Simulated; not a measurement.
**Barriers and T(E) in SiC/AlN/HfN**

Aim: where the metal's Fermi level sits in the semiconductor's gap in SiC/AlN/HfN, and what the stack passes. The semiconductor is SiC zinc blende(111), undoped, with its far face capped by hydrogen, and the metal is HfN rock salt(111), with AlN wurtzite(0001) between them (whole bilayers). After relaxation the nearest pair at the metal is Hf–Al at 3.00 Å, at a slant. The common net has a side of 3.097 Å, which strains the semiconductor by +0.0 %, the layer between by -1.1 % and the metal by -3.3 %, against typed lattice constants near PBE's. The first steps treat the bulk crystals alone.

Main program and level: unnamed code; PBE DFT, plane waves, PAW files, in the first sound run; inputs show where later runs differ.

## (1) Starting point

It takes space group F-43m (No. 216, cubic). The conventional cell has a = 4.380 Å, b = 4.380 Å, c = 4.380 Å, α = 90.00°, β = 90.00°, γ = 90.00°. Nearest to Si lie 4 C at 1.90 Å. Nearest to C lie 4 Si at 1.90 Å. Farther neighbours are not listed.

## (2) Layer spacing of the electrode, electrode SiC zinc blende(111)

The electrode is held to the junction's net and relaxed along the normal; its spacing is used for the ideal lead layers.

File input.yaml:

```yaml
crystal:
  lattice:
    - [3.097, 0.0, 0.0]
    - [-1.5485, 2.6820806755, 0.0]
    - [0.0, 0.0, 7.5866014998]
  atoms:
    - { symbol: Si, position: [0.0, 0.0, 0.0] }
    - { symbol: C, position: [0.0, 0.0, 0.25] }
    - { symbol: Si, position: [0.3333333333, 0.6666666667, 0.3333333333] }
    - { symbol: C, position: [0.3333333333, 0.6666666667, 0.5833333333] }
    - { symbol: Si, position: [0.6666666667, 0.3333333333, 0.6666666667] }
    - { symbol: C, position: [0.6666666667, 0.3333333333, 0.9166666667] }
kpoints:
  mp_grid: { grid: [12, 12, 4] }
scf:
  occupations: { method: fermi_dirac, width: 0.1 }
  max_iter: 150
hamiltonian:
  xc: pbe
relax:
  f_tol: 0.01
  max_steps: 40
  cell: { fix: [a, b, angles] }
```

On the command line:

```sh
$ dft run input.yaml --threads 4 --pin off --max-ram 16384MiB --backend cpu --events-out ev --progress --plain --runs-dir out
```

Numbers of over 12 decimals in the logs are rounded to 6 here.

The log of the run:

```text
Engine: dft, aarch64-unknown-linux-gnu
Pseudopotentials: kind: paw
Pseudopotential: Si, paw, valence charge 4, recommended cutoff 420 eV (normal), Si.paw
Pseudopotential: C, paw, valence charge 4, recommended cutoff 420 eV (normal), C.paw
Functional definition: PBE
  parameter kappa = 0.804
  parameter beta = 0.066725
  exchange = pbe_x(kappa = kappa, mu = beta*pi^2/3)
  correlation = pbe_c(beta = beta)
Crystal: 6 atoms, lattice volume = 63.017 Å³
Basis set: ecut = 420 eV, 1225 PW (Γ), exchange–correlation on 48×48×108 points (8 copies of the dense FFT grid, shifted against one another)
Bands: 18, of which v1, the nominal top of the filled ones, is band 12 counted from 1 (11 counted from 0)
Symmetry: 18 space group operations
Space group: R3m (ITA 160), of the structure as read, at distance tolerance 4.0e-5 Å
k-points: 69 of 576 (time reversal used)
Non-local potential: Si, projectors of the file, l = 0: 2, l = 1: 2, l = 2: 2
Non-local potential: C, projectors of the file, l = 0: 2, l = 1: 2, l = 2: 1
PAW form: soft (Blöchl's): semilocal exchange-correlation on the pseudo side does not see the compensation charge
PAW one-centre angular grid: Si, 110 points (default); XC on 64 Gauss nodes
PAW one-centre angular grid: C, 110 points (default); XC on 64 Gauss nodes
Initial density: superposition of atomic densities (neutral atoms: chi_scale 0, normalization atom), corrected by the library's trained network
Initial wavefunctions: pseudopotential atomic-orbital guess
Functional: x = pbe(κ = 0.804, μ = 0.219515), c = pbe(β = 0.066725)
SCF iter   1: F=—  HF=-2661.480583 eV  |F-HF|=—  |Δ(HF+E_count)|=         —  Δρ=2.38e-3  dr2=3.80e-3  ethr=1.77e-3  ⟨swp⟩=5.7  Hψ=7146  notcnv=0
preconditioner: auto → none  [insulator: Δε(μ)=1.348 eV  Ē_g=11.854 eV  σ=0.100 eV  W_gap=1.00  n_scr=4 (ndim 8)  ℏωp=22.9 eV  f_vac=0.000  D(μ)=0.00/eV (n_scr^D=0)  ε∞_Penn≈4.7]
SCF iter   2: F=—  HF=-2661.480514 eV  |F-HF|=—  |Δ(HF+E_count)|=   6.86e-5  Δρ=5.54e-4  dr2=5.85e-5  ethr=1.58e-5  ⟨swp⟩=2.3  Hψ=2590  notcnv=0
SCF iter   3: F=—  HF=-2661.480679 eV  |F-HF|=—  |Δ(HF+E_count)|=   1.65e-4  Δρ=2.58e-4  dr2=1.20e-5  ethr=2.44e-7  ⟨swp⟩=2.8  Hψ=1980  notcnv=0
iter 4 did not close the SCF: its close was put off for the readings that it lacked (scf_convergence_deferred on its scf_iter line)
SCF iter   4: F=-2661.480725 eV  HF=-2661.480725 eV  |F-HF|=1.88e-7  |Δ(HF+E_count)|=   4.61e-5  Δρ=1.36e-5  dr2=5.17e-8  ethr=5.01e-8  ⟨swp⟩=2.0  Hψ=1946  notcnv=0
iter 5 did not close the SCF: its close was put off for the readings that it lacked (scf_convergence_deferred on its scf_iter line)
SCF iter   5: F=-2661.480725 eV  HF=-2661.480725 eV  |F-HF|=7.41e-10  |Δ(HF+E_count)|=   2.12e-7  Δρ=1.49e-6  dr2=9.24e-10  ethr=2.16e-10  ⟨swp⟩=2.0  Hψ=1968  notcnv=0
SCF iter   6: F=-2661.480725 eV  HF=-2661.480725 eV  |F-HF|=3.09e-11  |Δ(HF+E_count)|=  8.72e-10  Δρ=2.40e-7  dr2=2.16e-11  ethr=3.85e-12  ⟨swp⟩=1.4  Hψ=3467  notcnv=0
SCF 1 converged in 6 iterations: F = -2661.480725 eV  dr2 = 2.16e-11
  greatest PAW one-centre occupation: 0.643 electrons in one spin orbital (limit 2), on the C atom at site 5 (counted from 0), in its partial waves of l = 0
relax step   1: F+E_penalty+E_count = -2661.48072521 eV  Δ(F+E_penalty+E_count) = +0.000e0 eV  max|allowed force component| = 6.019e-4 eV/Å  Δτ_max = 0.0000 Å  P = -0.028 GPa  Ω = 63.017 Å³  fix = [a, b, alpha, beta, gamma]  reactions: a -0.015, b -0.015 GPa  (6 SCF iters, dr2 threshold 1.00e-7 eV, accepted)
Crystal: 6 atoms, lattice volume = 63.013 Å³
Initial density: handed on by an earlier stage of this run
Initial wavefunctions: those handed on with the density
iter 1 solved again at ethr=1.37e-9 eV; its pass at ethr=3.10e-3 eV (dr2=3.29e-7 eV) is discarded
SCF iter   1: F=—  HF=-2661.480711 eV  |F-HF|=—  |Δ(HF+E_count)|=         —  Δρ=2.20e-5  dr2=3.34e-7  ethr=1.37e-9  ⟨swp⟩=2.7  Hψ=6870  notcnv=0
preconditioner: auto → none  [insulator: Δε(μ)=1.373 eV  Ē_g=11.864 eV  σ=0.100 eV  W_gap=1.00  n_scr=4 (ndim 8)  ℏωp=22.9 eV  f_vac=0.000  D(μ)=0.00/eV (n_scr^D=0)  ε∞_Penn≈4.7]
SCF iter   2: F=—  HF=-2661.480735 eV  |F-HF|=—  |Δ(HF+E_count)|=   2.39e-5  Δρ=5.92e-6  dr2=1.72e-8  ethr=1.37e-9  ⟨swp⟩=2.0  Hψ=2070  notcnv=0
iter 3 did not close the SCF: its close was put off for the readings that it lacked (scf_convergence_deferred on its scf_iter line)
SCF iter   3: F=-2661.480735 eV  HF=-2661.480735 eV  |F-HF|=8.64e-11  |Δ(HF+E_count)|=   4.45e-9  Δρ=1.91e-6  dr2=1.30e-9  ethr=7.19e-11  ⟨swp⟩=2.1  Hψ=2054  notcnv=0
iter 4 did not close the SCF: its close was put off for the readings that it lacked (scf_convergence_deferred on its scf_iter line)
SCF iter   4: F=-2661.480735 eV  HF=-2661.480735 eV  |F-HF|=1.64e-11  |Δ(HF+E_count)|=  2.50e-11  Δρ=3.09e-7  dr2=2.37e-11  ethr=5.40e-12  ⟨swp⟩=2.0  Hψ=2072  notcnv=0
iter 5 did not close the SCF: its close was put off for the readings that it lacked (scf_convergence_deferred on its scf_iter line)
SCF iter   5: F=-2661.480735 eV  HF=-2661.480735 eV  |F-HF|=9.09e-13  |Δ(HF+E_count)|=  1.86e-11  Δρ=2.91e-8  dr2=3.26e-13  ethr=1.00e-12  ⟨swp⟩=1.0  Hψ=1242  notcnv=0
iter 6 did not close the SCF: its close was put off for the readings that it lacked (scf_convergence_deferred on its scf_iter line)
SCF iter   6: F=-2661.480735 eV  HF=-2661.480735 eV  |F-HF|=4.55e-13  |Δ(HF+E_count)|=  4.55e-13  Δρ=5.73e-9  dr2=1.10e-14  ethr=1.00e-12  ⟨swp⟩=1.0  Hψ=1242  notcnv=0
SCF iter   7: F=-2661.480735 eV  HF=-2661.480735 eV  |F-HF|=0.00e0  |Δ(HF+E_count)|=  1.36e-12  Δρ=1.24e-9  dr2=7.56e-16  ethr=1.00e-12  ⟨swp⟩=1.0  Hψ=2760  notcnv=0
SCF 2 converged in 7 iterations: F = -2661.480735 eV  dr2 = 7.56e-16
relax step   2: F+E_penalty+E_count = -2661.48073472 eV  Δ(F+E_penalty+E_count) = -9.504e-6 eV  max|allowed force component| = 1.022e-3 eV/Å  Δτ_max = 0.0000 Å  P = -0.011 GPa  Ω = 63.013 Å³  energy of the carried Pulay correction = +8.637e-6 eV  fix = [a, b, alpha, beta, gamma]  reactions: a -0.010, b -0.010 GPa  (7 SCF iters, dr2 threshold 7.10e-9 eV, accepted)
Initial wavefunctions: pseudopotential atomic-orbital guess (no wavefunctions were taken with the density)
iter 1 solved again at ethr=7.88e-8 eV; its pass at ethr=3.10e-3 eV (dr2=1.89e-5 eV) is discarded
SCF iter   1: F=—  HF=-2661.480711 eV  |F-HF|=—  |Δ(HF+E_count)|=         —  Δρ=4.10e-6  dr2=4.73e-9  ethr=7.88e-8  ⟨swp⟩=3.0  Hψ=10492  notcnv=0
eigensolver tolerance schedule: the retry pair's looser diagonalisation over-reported the residual by 3996.91 of it (diagonalisation noise at 0.11 of the residual, at the tolerance the schedule requests for it); recorded, not acted on — ethr = c·dr2/N_el stays at c = 1.0e-1
SCF iter   2: F=—  HF=-2661.480735 eV  |F-HF|=—  |Δ(HF+E_count)|=   2.40e-5  Δρ=2.24e-6  dr2=1.79e-9  ethr=1.97e-11  ⟨swp⟩=3.0  Hψ=2815  notcnv=0
SCF iter   3: F=—  HF=-2661.480735 eV  |F-HF|=—  |Δ(HF+E_count)|=  2.13e-10  Δρ=1.44e-6  dr2=6.54e-10  ethr=7.44e-12  ⟨swp⟩=1.0  Hψ=1242  notcnv=0
SCF iter   4: F=—  HF=-2661.480735 eV  |F-HF|=—  |Δ(HF+E_count)|=  4.27e-11  Δρ=9.20e-7  dr2=2.44e-10  ethr=2.73e-12  ⟨swp⟩=1.0  Hψ=1242  notcnv=0
SCF iter   5: F=—  HF=-2661.480735 eV  |F-HF|=—  |Δ(HF+E_count)|=  1.82e-12  Δρ=7.00e-7  dr2=1.37e-10  ethr=1.02e-12  ⟨swp⟩=1.0  Hψ=1242  notcnv=0
SCF iter   6: F=—  HF=-2661.480735 eV  |F-HF|=—  |Δ(HF+E_count)|=  9.09e-13  Δρ=5.39e-7  dr2=8.16e-11  ethr=1.00e-12  ⟨swp⟩=1.0  Hψ=1242  notcnv=0
iter 7 did not close the SCF: its close was put off for the readings that it lacked (scf_convergence_deferred on its scf_iter line)
SCF iter   7: F=-2661.480735 eV  HF=-2661.480735 eV  |F-HF|=1.82e-12  |Δ(HF+E_count)|=  9.09e-13  Δρ=2.86e-7  dr2=2.31e-11  ethr=1.00e-12  ⟨swp⟩=1.0  Hψ=1242  notcnv=0
iter 8 did not close the SCF: its close was put off for the readings that it lacked (scf_convergence_deferred on its scf_iter line)
SCF iter   8: F=-2661.480735 eV  HF=-2661.480735 eV  |F-HF|=4.55e-13  |Δ(HF+E_count)|=  9.09e-13  Δρ=1.04e-7  dr2=3.04e-12  ethr=1.00e-12  ⟨swp⟩=1.0  Hψ=1242  notcnv=0
iter 9 did not close the SCF: its close was put off for the readings that it lacked (scf_convergence_deferred on its scf_iter line)
SCF iter   9: F=-2661.480735 eV  HF=-2661.480735 eV  |F-HF|=4.55e-13  |Δ(HF+E_count)|=  9.09e-13  Δρ=3.64e-8  dr2=3.63e-13  ethr=1.00e-12  ⟨swp⟩=1.0  Hψ=1242  notcnv=0
iter 10 did not close the SCF: its close was put off for the readings that it lacked (scf_convergence_deferred on its scf_iter line)
SCF iter  10: F=-2661.480735 eV  HF=-2661.480735 eV  |F-HF|=1.36e-12  |Δ(HF+E_count)|=  4.55e-13  Δρ=3.81e-10  dr2=8.67e-17  ethr=1.00e-12  ⟨swp⟩=1.0  Hψ=1242  notcnv=0
SCF iter  11: F=-2661.480735 eV  HF=-2661.480735 eV  |F-HF|=9.09e-13  |Δ(HF+E_count)|=  9.09e-13  Δρ=4.02e-10  dr2=8.26e-17  ethr=1.00e-12  ⟨swp⟩=1.0  Hψ=2766  notcnv=0
SCF 3 converged in 11 iterations: F = -2661.480735 eV  dr2 = 8.26e-17
relax step   3: F+E_penalty+E_count = -2661.48073472 eV  Δ(F+E_penalty+E_count) = +2.274e-12 eV  max|allowed force component| = 1.022e-3 eV/Å  Δτ_max = 0.0000 Å  P = -0.012 GPa  Ω = 63.013 Å³  fix = [a, b, alpha, beta, gamma]  reactions: a -0.011, b -0.011 GPa  stress off target by 1.37e-2 GPa on what of the cell is left free  SCF on the basis re-selected at this cell (its energy is not comparable with the rows above)  (11 SCF iters)
basis re-selected at this cell: Δ(F+E_penalty+E_count) = +2.274e-12 eV, ΔP = -0.000 GPa vs the last step (what re-selecting the basis moved, of the pressure what is left beyond the Pulay correction that the steps carried, after the strain that the cell walked since its last selection, with what the two solves' SCF thresholds leave and, on support functions, any second-order correction that the steps lacked; it is no  [...]
SCF converged after 11 iterations
Free energy (F): -2661.480735 eV
Harris-Foulkes:  -2661.480735 eV  (|F-HF|=9.09e-13)
Internal energy: -2661.480680 eV  (E = F + TS)
E sigma→0 (E₀):  -2661.480708 eV
Entropy (-TS):   -0.000054 eV (-0.009 meV/atom)
Fermi energy:    10.071551 eV
--- Per-component energies (eV) ---
  E_band       = 82.509951
  E_kinetic    = 404.742827
  E_local      = -315.956988  (includes V_loc(G=0)·N_el)
  E_nonlocal   = 154.990211
  E_hartree    = 96.611039
  E_xc         = -315.708293
  E_vxc        = -327.066085  (∫ρ·V_xc dr)
  E_paw        = -1836.062422  (= ΣΔE_a)
  E_vpaw       = -27.422126  (= ΣTr[D̂ρ^β])
  E_aug_tail   = 0.000034  (compensation charges beyond the density's cutoff)
  E_ewald      = -850.097088
  E_smearing   = -0.000054  (= −TS)
  E_closure    = 0.000000  (closes the sum)
  Σ components = -2661.480735   (vs F -2661.480735, Δ=0.00e0)
--- Forces (eV/Å), atoms counted from 1 ---
  atom   1  Si    -0.00000000     0.00000000     0.00102225
  atom   2  C      0.00000000    -0.00000000    -0.00102214
  atom   3  Si    -0.00000000     0.00000000     0.00102225
  atom   4  C      0.00000000    -0.00000000    -0.00102214
  atom   5  Si    -0.00000000     0.00000000     0.00102225
  atom   6  C      0.00000000    -0.00000000    -0.00102214
  max |Σ_I F_I| component: 3.54e-7 eV/Å
--- Stress (GPa, compression-positive) ---
       -0.010601       0.000000      -0.000000
        0.000000      -0.010601      -0.000000
       -0.000000      -0.000000      -0.013740
  P = ⅓ Tr σ = -0.0116 GPa (-0.116 kbar)
--- Relaxed structure (2 steps of the walk, 2 accepted, 1 SCFs on fresh bases) ---
  F+E_penalty+E_count = -2661.48073472 eV   max|allowed force component| = 1.022e-3 eV/Å   (the final SCF, on the basis selected at the relaxed cell)
  cell:  # Å, volume = 63.0125 Å³
    - [3.097000, 0, 0]
    - [-1.548500, 2.682081, 0]
    - [0, 0, 7.586017]
  atoms:
    - { symbol: Si, position: [0, 0, -3.873759538431512e-6] }
    - { symbol: C, position: [0, 0, 0.250004] }
    - { symbol: Si, position: [0.333333, 0.666667, 0.333329] }
    - { symbol: C, position: [0.333333, 0.666667, 0.583337] }
    - { symbol: Si, position: [0.666667, 0.333333, 0.666663] }
    - { symbol: C, position: [0.666667, 0.333333, 0.916671] }
```

It took 6.9 s on 4 threads of Arm Neoverse V1, shared host; peak memory 0.42 GiB.

Little changed from the start: no atom moved by 0.005 Å and no cell edge by 0.1 %.

Numbers from this step:

```yaml
free_energy: -2661.4807 eV
fermi_energy: 10.07 eV
pressure: -0.01165 GPa
```

(Part 1 of 7 ends here.)

[Logs are printed without paths, hosts, clocks, repeated set-up lines and the standing remarks that a program may print on its own settings, such as how far it seeks lower states.]

[Hosts, paths, dates, database ids (printed as entryN), source tags and the programs' standing remarks are cut or masked in the printed files.]
